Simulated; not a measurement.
**Ru(0001) with 2 thermally displaced layers, 2x2: scattering by thermal displacements**

Aim: the resistivity of Ru at 180 K from frozen thermal displacements between perfect leads.

Main program and level: unnamed code; plane-wave DFT, PBE, PAW files; ballistic transport by layer matching (Landauer), zero bias; PAW set soft_1.

## Step 1: Starting point

The cell holds 48 atoms: 48 Ru. Its edges and angles: a = 5.412 Å, b = 5.412 Å, c = 25.691 Å, α = 90.0°, β = 90.0°, γ = 120.0°. It derives from Ru. Regions: lead, 40 atoms (40 Ru); scattering region, 8 atoms (8 Ru). The structure is stacked along c, and the current runs across the ab planes.

## Step 2: With 2 displaced layers

Each atom of 2 layers is moved at random, by amounts drawn from a normal law 0.0304 Å wide in each direction from the Debye model (600 K) at 180 K. The layers about the cell's end stay perfect and serve as the lead. Disorder leaves little or no symmetry, which makes such runs dear. Energies from -0.05 to 0.05 eV in steps of 0.05 eV are too few for the program's thermal sum, so it prints no conductance; for a metal the transmission near the Fermi level serves, at a fraction of the cost.

input.yaml reads:

```yaml
crystal:
  lattice:
    - [5.4116, 0.0, 0.0]
    - [-2.7058, 4.6865830751, 0.0]
    - [0.0, 0.0, 25.6914]
  atoms:
    - { symbol: Ru, position: [0.1666666667, 0.3333333333, 0.0416666667] }
    - { symbol: Ru, position: [0.1666666667, 0.8333333333, 0.0416666667] }
    - { symbol: Ru, position: [0.6666666667, 0.3333333333, 0.0416666667] }
    - { symbol: Ru, position: [0.6666666667, 0.8333333333, 0.0416666667] }
    - { symbol: Ru, position: [0.3333333333, 0.1666666667, 0.125] }
    - { symbol: Ru, position: [0.3333333333, 0.6666666667, 0.125] }
    - { symbol: Ru, position: [0.8333333333, 0.1666666667, 0.125] }
    - { symbol: Ru, position: [0.8333333333, 0.6666666667, 0.125] }
    - { symbol: Ru, position: [0.1666666667, 0.3333333333, 0.2083333333] }
    - { symbol: Ru, position: [0.1666666667, 0.8333333333, 0.2083333333] }
    - { symbol: Ru, position: [0.6666666667, 0.3333333333, 0.2083333333] }
    - { symbol: Ru, position: [0.6666666667, 0.8333333333, 0.2083333333] }
    - { symbol: Ru, position: [0.3333333333, 0.1666666667, 0.2916666667] }
    - { symbol: Ru, position: [0.3333333333, 0.6666666667, 0.2916666667] }
    - { symbol: Ru, position: [0.8333333333, 0.1666666667, 0.2916666667] }
    - { symbol: Ru, position: [0.8333333333, 0.6666666667, 0.2916666667] }
    - { symbol: Ru, position: [0.1666666667, 0.3333333333, 0.375] }
    - { symbol: Ru, position: [0.1666666667, 0.8333333333, 0.375] }
    - { symbol: Ru, position: [0.6666666667, 0.3333333333, 0.375] }
    - { symbol: Ru, position: [0.6666666667, 0.8333333333, 0.375] }
    - { symbol: Ru, position: [0.3379283149, 0.1754730682, 0.4597802581] }
    - { symbol: Ru, position: [0.3295062178, 0.6647368679, 0.4577102647] }
    - { symbol: Ru, position: [0.8363472704, 0.1663035655, 0.4592157279] }
    - { symbol: Ru, position: [0.8280449117, 0.6768124158, 0.4582194053] }
    - { symbol: Ru, position: [0.1700405453, 0.3324488618, 0.5412187875] }
    - { symbol: Ru, position: [0.171934144, 0.8386732931, 0.5414273914] }
    - { symbol: Ru, position: [0.6680301805, 0.3377742586, 0.5406384183] }
    - { symbol: Ru, position: [0.6594518248, 0.8358914324, 0.5408744387] }
    - { symbol: Ru, position: [0.3333333333, 0.1666666667, 0.625] }
    - { symbol: Ru, position: [0.3333333333, 0.6666666667, 0.625] }
    - { symbol: Ru, position: [0.8333333333, 0.1666666667, 0.625] }
    - { symbol: Ru, position: [0.8333333333, 0.6666666667, 0.625] }
    - { symbol: Ru, position: [0.1666666667, 0.3333333333, 0.7083333333] }
    - { symbol: Ru, position: [0.1666666667, 0.8333333333, 0.7083333333] }
    - { symbol: Ru, position: [0.6666666667, 0.3333333333, 0.7083333333] }
    - { symbol: Ru, position: [0.6666666667, 0.8333333333, 0.7083333333] }
    - { symbol: Ru, position: [0.3333333333, 0.1666666667, 0.7916666667] }
    - { symbol: Ru, position: [0.3333333333, 0.6666666667, 0.7916666667] }
    - { symbol: Ru, position: [0.8333333333, 0.1666666667, 0.7916666667] }
    - { symbol: Ru, position: [0.8333333333, 0.6666666667, 0.7916666667] }
    - { symbol: Ru, position: [0.1666666667, 0.3333333333, 0.875] }
    - { symbol: Ru, position: [0.1666666667, 0.8333333333, 0.875] }
    - { symbol: Ru, position: [0.6666666667, 0.3333333333, 0.875] }
    - { symbol: Ru, position: [0.6666666667, 0.8333333333, 0.875] }
    - { symbol: Ru, position: [0.3333333333, 0.1666666667, 0.9583333333] }
    - { symbol: Ru, position: [0.3333333333, 0.6666666667, 0.9583333333] }
    - { symbol: Ru, position: [0.8333333333, 0.1666666667, 0.9583333333] }
    - { symbol: Ru, position: [0.8333333333, 0.6666666667, 0.9583333333] }
kpoints:
  mp_grid: { grid: [5, 5, 1] }
hamiltonian:
  xc: pbe
  pseudopotentials: { kind: paw, paw: { folder: soft_1 } }
scf:
  occupations: { method: fermi_dirac, width: 0.1 }
output:
  transmission:
    leads: [[0, 8]]
    kmesh: [10, 10]
    e_range: [-0.05, 0.05]
    de: 0.05
  write_potential: true
  write_density: true
  volumetric_format: npy
```

The run is started by

```
dft run input.yaml --threads 4 --pin off --max-ram 15360MiB --backend cpu --events-out ev --progress --plain --runs-dir out
```

Numbers of over 12 decimals in the logs are rounded to 6 here.

The log of the run:

```text
Engine: dft, aarch64-unknown-linux-gnu
Pseudopotentials: kind: paw
Pseudopotential: Ru, paw, valence charge 16, recommended cutoff 420 eV (normal), soft_1/Ru.paw
Functional definition: PBE
  parameter kappa = 0.804
  parameter beta = 0.066725
  exchange = pbe_x(kappa = kappa, mu = beta*pi^2/3)
  correlation = pbe_c(beta = beta)
Crystal: 48 atoms, lattice volume = 651.583 Å³
Basis set: ecut = 420 eV, 12691 PW (Γ)
Bands: 461, of which v1, the nominal top of the filled ones, is band 384 counted from 1 (383 counted from 0)
Symmetry: 1 space group operations
Space group: P1 (ITA 1), of the structure as read, at distance tolerance 8.7e-5 Å
k-points: 13 of 25 (time reversal used)
Non-local potential: Ru, projectors of the file, l = 0: 3, l = 1: 2, l = 2: 2, l = 3: 1
PAW form: soft (Blöchl's): semilocal exchange-correlation on the pseudo side does not see the compensation charge
PAW one-centre angular grid: Ru, 590 points (default); XC on 64 Gauss nodes
Initial density: superposition of atomic densities (chi_scale 0.1, normalization cell)
Initial wavefunctions: pseudopotential atomic-orbital guess
Functional: x = pbe(κ = 0.804, μ = 0.219515), c = pbe(β = 0.066725)
SCF iter   1: F=—  HF=-282208.992895 eV  |F-HF|=—  |Δ(HF+E_count)|=         —  Δρ=1.22e-1  dr2=9.33e1  ethr=3.10e-3  ⟨swp⟩=5.0  Hψ=19322  notcnv=0  defer=3
preconditioner: auto → Kerker (q_TF=auto, 2.804 Å⁻¹)  [metal: Δε(μ)=0.073 eV  Ē_g=5.263 eV  σ=0.100 eV  W_gap=0.18  n_scr=268 (ndim 8)  ℏωp=28.5 eV  f_vac=0.000  D(μ)=40.29/eV (n_scr^D=392)]
SCF iter   2: F=—  HF=-282185.534539 eV  |F-HF|=—  |Δ(HF+E_count)|=    2.35e1  Δρ=5.91e-2  dr2=2.12e1  ethr=3.10e-3  ⟨swp⟩=2.8  Hψ=12089  notcnv=0  defer=56
SCF iter   3: F=—  HF=-282179.198964 eV  |F-HF|=—  |Δ(HF+E_count)|=    6.34e0  Δρ=9.53e-3  dr2=2.65e-1  ethr=2.76e-3  ⟨swp⟩=2.0  Hψ=9310  notcnv=0  defer=56
SCF iter   4: F=—  HF=-282179.250163 eV  |F-HF|=—  |Δ(HF+E_count)|=   5.12e-2  Δρ=1.07e-3  dr2=4.49e-3  ethr=3.45e-5  ⟨swp⟩=2.1  Hψ=11253  notcnv=0  defer=56
SCF iter   5: F=—  HF=-282179.250967 eV  |F-HF|=—  |Δ(HF+E_count)|=   8.04e-4  Δρ=2.19e-4  dr2=1.77e-4  ethr=5.85e-7  ⟨swp⟩=3.0  Hψ=13330  notcnv=0  defer=56
SCF iter   6: F=—  HF=-282179.250968 eV  |F-HF|=—  |Δ(HF+E_count)|=   7.98e-7  Δρ=4.82e-5  dr2=1.12e-5  ethr=2.30e-8  ⟨swp⟩=2.6  Hψ=10821  notcnv=0  defer=56
SCF iter   7: F=—  HF=-282179.252317 eV  |F-HF|=—  |Δ(HF+E_count)|=   1.35e-3  Δρ=1.09e-5  dr2=6.69e-7  ethr=1.46e-9  ⟨swp⟩=2.0  Hψ=8424  notcnv=0  defer=56
SCF iter   8: F=-282179.252317 eV  HF=-282179.252317 eV  |F-HF|=1.53e-8  |Δ(HF+E_count)|=   1.10e-7  Δρ=1.67e-6  dr2=2.36e-8  ethr=1.30e-11  ⟨swp⟩=8.2  Hψ=13895  notcnv=0
SCF 1 converged in 8 iterations: F = -282179.252317 eV  dr2 = 2.36e-8
  greatest PAW one-centre occupation: 1.000 electrons in one spin orbital (limit 2), on the Ru atom at site 20 (counted from 0), in its partial waves of l = 0
transmission: 251 of 2496 steps passed
transmission: 500 of 2496 steps passed
[...]
transmission: 2496 of 2496 steps passed
SCF converged after 8 iterations
Free energy (F): -282179.252317 eV
Harris-Foulkes:  -282179.252317 eV  (|F-HF|=1.53e-8)
Internal energy: -282177.726187 eV  (E = F + TS)
E sigma→0 (E₀):  -282178.489252 eV
Entropy (-TS):   -1.526130 eV (-31.794 meV/atom)
Fermi energy:    23.336569 eV
--- Per-component energies (eV) ---
  E_band       = -2694.664302
  E_kinetic    = 22101.236173
  E_local      = -60958.338055  (includes V_loc(G=0)·N_el)
  E_nonlocal   = 19798.337480
  E_hartree    = 20211.137012
  E_xc         = -8167.853074
  E_vxc        = -10329.874820  (∫ρ·V_xc dr)
  E_paw        = -168071.602160  (= ΣΔE_a)
  E_vpaw       = -13728.332992  (= ΣTr[D̂ρ^β])
  E_aug_tail   = 0.030030  (compensation charges beyond the density's cutoff)
  E_ewald      = -107090.673594
  E_smearing   = -1.526130  (= −TS)
  E_closure    = 0.000000  (closes the sum)
  Σ components = -282179.252317   (vs F -282179.252317, Δ=0.00e0)
--- Band table (eV; the first three rows and the last of 13) ---
  k-point 0: bands = [... 380 lower, 23.8830, 23.8861, 24.3578, 24.3603, 24.3756, 24.3792, 24.4945, 24.5133, ... 73 higher]
  k-point 1: bands = [... 380 lower, 23.4791, 23.4903, 23.4989, 23.8213, 23.8411, 24.0153, 24.0343, 24.1081, ... 73 higher]
  k-point 2: bands = [... 380 lower, 22.9595, 23.0071, 23.0193, 23.0955, 23.1700, 23.1825, 23.3611, 23.3729, ... 73 higher]
  k-point 12: bands = [... 380 lower, 23.0916, 23.1135, 23.1378, 23.3161, 23.3330, 23.3660, 23.3712, 23.3798, ... 73 higher]
--- Transmission ---
  basis      : 223 plane waves across, 48 finite elements along
  points     : 52, standing for a mesh of 10 x 10
  energies   : 3 from -0.050000 to 0.050000 eV about the Fermi level, 0.050000 eV apart; the leads are filled to 0.000000 eV, and channels, transmission and decay are at 0.000000 eV
  crystal 0  : Ru8, at the sites [0, 8], period 4.2819 Å, over 21.41 Å; its Hamiltonian steps by up to 0.6 meV
    offset         : up to 0.0000 Å between an atom of the period and one for which it stands
    channels       : 5.160000e0 a spin
    conductance    : none, the energies end too early or step too widely for 300 K: set another output.transmission.e_range or a lower de, or, where they end at an eighth of basis.ecutwfc, a higher one
  junction   : crystal 0 to crystal 0, 0.70 to 22.11 Å
    transmission   : 5.076383e0 a spin
    conductance    : none, the energies end too early or step too widely for 300 K: set another output.transmission.e_range or a lower de, or, where they end at an eighth of basis.ecutwfc, a higher one
```

Run time: 10 min. Hardware: 4 threads of Arm Neoverse V1, shared host; peak memory 6.4 GiB.

In the SCF lines HF is the Harris–Foulkes energy and dr2 the Hartree energy of the density residual, in eV; the loop may stop once dr2 is under the threshold and the program's other checks hold. Hψ counts applications of the Hamiltonian.

Numbers from this step:

| Item | Value |
| --- | --- |
| free energy | -282179.2523 eV |
| energy at zero smearing | -282178.4893 eV |
| Fermi energy | 23.34 eV |
| cell area | 25.36 Å² |
| transmission per spin nearest the Fermi level | 5.076 |
| open channels per spin nearest the Fermi level | 5.16 |
| step of the lead's potential | 0.6 meV |

Per spin. The transmission, zone mean by energy, zero at the Fermi level:

| energy (eV) | transmission, zone mean |
| --- | --- |
| -0.0500 | 5.09 |
| 0.0000 | 5.08 |
| 0.0500 | 5.46 |

Per spin. Table of open channels, zone mean, lead by energy, zero at the Fermi level:

```csv
energy (eV),"open channels, zone mean, lead"
-0.0500,5.16
0.0000,5.16
0.0500,5.64
```

Transmission over k1 and k2. At 0.0000 eV from the Fermi level.

Ten even steps from '0' (2.0) to '9' (11.9):
```
1122211000
0222222100
0224642210
1226996221
3124999421
1122699622
0012246422
0001222222
1000112221
3111131111
```
Columns: k1 (b1) from -0.5 to 0.4; rows upwards: k2 (b2) from -0.5 to 0.4.

Open channels over k1 and k2. At 0.0000 eV from the Fermi level.

Ten even steps from '_' (2.0) to '@' (12.0):
```
::::------::::..__..
..------------..____
..----++##++----....
::----##@@@@##----::
==::--++@@@@@@++--::
::::----##@@@@##----
......----++##++----
..____..------------
::..__..::::------::
==::....::==::....::
```
Columns: k1 (b1) from -0.5 to 0.4; rows upwards: k2 (b2) from -0.5 to 0.4.

Over the solved energies the transmission per spin lies between 5.08 and 5.46, out of 5.32 channels of the lead on average (up to 5.64).

## Step 3: With 6 displaced layers

Each atom of 6 layers is moved at random, by amounts drawn from a normal law 0.0304 Å wide in each direction from the Debye model (600 K) at 180 K. A fresh draw is used; the growth of the resistance with length is what counts.

System of this step: Ru(0001) with 6 thermally displaced layers, 2x2. The cell holds 64 atoms: 64 Ru. Cell: a = 5.412 Å, b = 5.412 Å, c = 34.255 Å, α = 90.0°, β = 90.0°, γ = 120.0°. It derives from Ru. Regions: lead, 40 atoms (40 Ru); scattering region, 24 atoms (24 Ru). The structure is stacked along c, and the current runs across the ab planes.

input.yaml reads:

```yaml
crystal:
  lattice:
    - [5.4116, 0.0, 0.0]
    - [-2.7058, 4.6865830751, 0.0]
    - [0.0, 0.0, 34.2552]
  atoms:
    - { symbol: Ru, position: [0.1666666667, 0.3333333333, 0.03125] }
    - { symbol: Ru, position: [0.1666666667, 0.8333333333, 0.03125] }
    - { symbol: Ru, position: [0.6666666667, 0.3333333333, 0.03125] }
    - { symbol: Ru, position: [0.6666666667, 0.8333333333, 0.03125] }
    - { symbol: Ru, position: [0.3333333333, 0.1666666667, 0.09375] }
    - { symbol: Ru, position: [0.3333333333, 0.6666666667, 0.09375] }
    - { symbol: Ru, position: [0.8333333333, 0.1666666667, 0.09375] }
    - { symbol: Ru, position: [0.8333333333, 0.6666666667, 0.09375] }
    - { symbol: Ru, position: [0.1666666667, 0.3333333333, 0.15625] }
    - { symbol: Ru, position: [0.1666666667, 0.8333333333, 0.15625] }
    - { symbol: Ru, position: [0.6666666667, 0.3333333333, 0.15625] }
    - { symbol: Ru, position: [0.6666666667, 0.8333333333, 0.15625] }
    - { symbol: Ru, position: [0.3333333333, 0.1666666667, 0.21875] }
    - { symbol: Ru, position: [0.3333333333, 0.6666666667, 0.21875] }
    - { symbol: Ru, position: [0.8333333333, 0.1666666667, 0.21875] }
    - { symbol: Ru, position: [0.8333333333, 0.6666666667, 0.21875] }
    - { symbol: Ru, position: [0.1666666667, 0.3333333333, 0.28125] }
    - { symbol: Ru, position: [0.1666666667, 0.8333333333, 0.28125] }
    - { symbol: Ru, position: [0.6666666667, 0.3333333333, 0.28125] }
    - { symbol: Ru, position: [0.6666666667, 0.8333333333, 0.28125] }
    - { symbol: Ru, position: [0.319926397, 0.1613944502, 0.3433356739] }
    - { symbol: Ru, position: [0.3218079165, 0.6570007281, 0.3437824638] }
    - { symbol: Ru, position: [0.8376108955, 0.1651567874, 0.3430911189] }
    - { symbol: Ru, position: [0.8378152789, 0.6713118425, 0.3434841684] }
    - { symbol: Ru, position: [0.1730986958, 0.3400875137, 0.4060666213] }
    - { symbol: Ru, position: [0.1632295906, 0.8355848915, 0.4064693439] }
    - { symbol: Ru, position: [0.6686699081, 0.3250137492, 0.405663762] }
    - { symbol: Ru, position: [0.656350375, 0.8221029906, 0.4063620304] }
    - { symbol: Ru, position: [0.3339013017, 0.1618818949, 0.4699777859] }
    - { symbol: Ru, position: [0.3399749529, 0.6707298688, 0.4691059422] }
    - { symbol: Ru, position: [0.8343802216, 0.1580401026, 0.4692939871] }
    - { symbol: Ru, position: [0.8309898824, 0.6552180418, 0.4690574944] }
    - { symbol: Ru, position: [0.1677928655, 0.3383948631, 0.5308609584] }
    - { symbol: Ru, position: [0.1676745956, 0.8355538103, 0.5304735673] }
    - { symbol: Ru, position: [0.6696841854, 0.3326535395, 0.5316863761] }
    - { symbol: Ru, position: [0.6672571693, 0.8403681149, 0.5317862538] }
    - { symbol: Ru, position: [0.334381259, 0.1707595356, 0.5948662363] }
    - { symbol: Ru, position: [0.3382840672, 0.6564754033, 0.5945325202] }
    - { symbol: Ru, position: [0.8356378703, 0.1660587776, 0.5928580203] }
    - { symbol: Ru, position: [0.8362988456, 0.6584950238, 0.5942523557] }
    - { symbol: Ru, position: [0.1687884716, 0.3229730793, 0.6559819468] }
    - { symbol: Ru, position: [0.1601138245, 0.8349139491, 0.6575918485] }
    - { symbol: Ru, position: [0.6722584338, 0.3218173797, 0.6557405526] }
    - { symbol: Ru, position: [0.6757271198, 0.8435621363, 0.6566232238] }
    - { symbol: Ru, position: [0.3333333333, 0.1666666667, 0.71875] }
    - { symbol: Ru, position: [0.3333333333, 0.6666666667, 0.71875] }
    - { symbol: Ru, position: [0.8333333333, 0.1666666667, 0.71875] }
    - { symbol: Ru, position: [0.8333333333, 0.6666666667, 0.71875] }
    - { symbol: Ru, position: [0.1666666667, 0.3333333333, 0.78125] }
    - { symbol: Ru, position: [0.1666666667, 0.8333333333, 0.78125] }
    - { symbol: Ru, position: [0.6666666667, 0.3333333333, 0.78125] }
    - { symbol: Ru, position: [0.6666666667, 0.8333333333, 0.78125] }
    - { symbol: Ru, position: [0.3333333333, 0.1666666667, 0.84375] }
    - { symbol: Ru, position: [0.3333333333, 0.6666666667, 0.84375] }
    - { symbol: Ru, position: [0.8333333333, 0.1666666667, 0.84375] }
    - { symbol: Ru, position: [0.8333333333, 0.6666666667, 0.84375] }
    - { symbol: Ru, position: [0.1666666667, 0.3333333333, 0.90625] }
    - { symbol: Ru, position: [0.1666666667, 0.8333333333, 0.90625] }
    - { symbol: Ru, position: [0.6666666667, 0.3333333333, 0.90625] }
    - { symbol: Ru, position: [0.6666666667, 0.8333333333, 0.90625] }
    - { symbol: Ru, position: [0.3333333333, 0.1666666667, 0.96875] }
    - { symbol: Ru, position: [0.3333333333, 0.6666666667, 0.96875] }
    - { symbol: Ru, position: [0.8333333333, 0.1666666667, 0.96875] }
    - { symbol: Ru, position: [0.8333333333, 0.6666666667, 0.96875] }
kpoints:
  mp_grid: { grid: [5, 5, 1] }
hamiltonian:
  xc: pbe
  pseudopotentials: { kind: paw, paw: { folder: soft_1 } }
scf:
  occupations: { method: fermi_dirac, width: 0.1 }
output:
  transmission:
    leads: [[0, 8]]
    kmesh: [10, 10]
    e_range: [-0.05, 0.05]
    de: 0.05
  write_potential: true
  write_density: true
  volumetric_format: npy
```

The log of the run:

```text
[...]
Crystal: 64 atoms, lattice volume = 868.777 Å³
Basis set: ecut = 420 eV, 16909 PW (Γ)
Bands: 615, of which v1, the nominal top of the filled ones, is band 512 counted from 1 (511 counted from 0)
Symmetry: 1 space group operations
[...]
k-points: 13 of 25 (time reversal used)
[...]
SCF iter   1: F=—  HF=-376278.431452 eV  |F-HF|=—  |Δ(HF+E_count)|=         —  Δρ=1.22e-1  dr2=1.24e2  ethr=3.10e-3  ⟨swp⟩=5.0  Hψ=25959  notcnv=0  defer=2
[...]
SCF iter   8: F=-376238.859568 eV  HF=-376238.859569 eV  |F-HF|=8.13e-8  |Δ(HF+E_count)|=   1.00e-7  Δρ=2.05e-6  dr2=9.60e-8  ethr=9.77e-12  ⟨swp⟩=8.2  Hψ=19279  notcnv=0
SCF 1 converged in 8 iterations: F = -376238.859568 eV  dr2 = 9.60e-8
[...]
transmission: 329 of 3276 steps passed
transmission: 656 of 3276 steps passed
[...]
transmission: 3276 of 3276 steps passed
SCF converged after 8 iterations
Free energy (F): -376238.859568 eV
[...]
Internal energy: -376236.777453 eV  (E = F + TS)
E sigma→0 (E₀):  -376237.818511 eV
Entropy (-TS):   -2.082116 eV (-32.533 meV/atom)
Fermi energy:    23.366178 eV
[...]
--- Band table (eV; the first three rows and the last of 13) ---
  k-point 0: bands = [... 508 lower, 24.1099, 24.1172, 24.1225, 24.1249, 24.1409, 24.1460, 24.2678, 24.2734, ... 99 higher]
  k-point 1: bands = [... 508 lower, 23.5086, 23.8293, 23.8380, 23.8707, 23.8757, 23.8889, 23.9007, 23.9097, ... 99 higher]
  k-point 2: bands = [... 508 lower, 23.0509, 23.1037, 23.1447, 23.1525, 23.2140, 23.2371, 23.3695, 23.3919, ... 99 higher]
  k-point 12: bands = [... 508 lower, 23.2562, 23.2609, 23.2684, 23.2837, 23.2966, 23.3883, 23.3986, 23.4076, ... 99 higher]
--- Transmission ---
  basis      : 223 plane waves across, 63 finite elements along
  points     : 52, standing for a mesh of 10 x 10
[...]
channels       : 5.280000e0 a spin
[...]
junction   : crystal 0 to crystal 0, 0.70 to 30.67 Å
    transmission   : 4.888302e0 a spin
[...]
```

Elapsed: 17 min, on 4 threads; peak memory 10 GiB.

Numbers from this step:

```yaml
free_energy: -376238.8596 eV
energy_at_zero_smearing: -376237.8185 eV
fermi_energy: 23.37 eV
transmission_per_spin_nearest_the_fermi_level: 4.888
open_channels_per_spin_nearest_the_fermi_level: 5.28
step_of_the_lead_s_potential: 3.9 meV
```

Per spin. Transmission, zone mean against energy, zero at the Fermi level:

```csv
energy (eV),"transmission, zone mean"
-0.0500,4.86
0.0000,4.89
0.0500,5.22
```

Over the solved energies the transmission per spin lies between 4.86 and 5.22, out of 5.5 channels of the lead on average (up to 6.06).

(Continued in part 2 of 2.)

[Logs are printed without paths, hosts, clocks, repeated set-up lines and the standing remarks that a program may print on its own settings, such as how far it seeks lower states.]

[Hosts, paths, dates, database ids (printed as entryN), source tags and the programs' standing remarks are cut or masked in the printed files.]
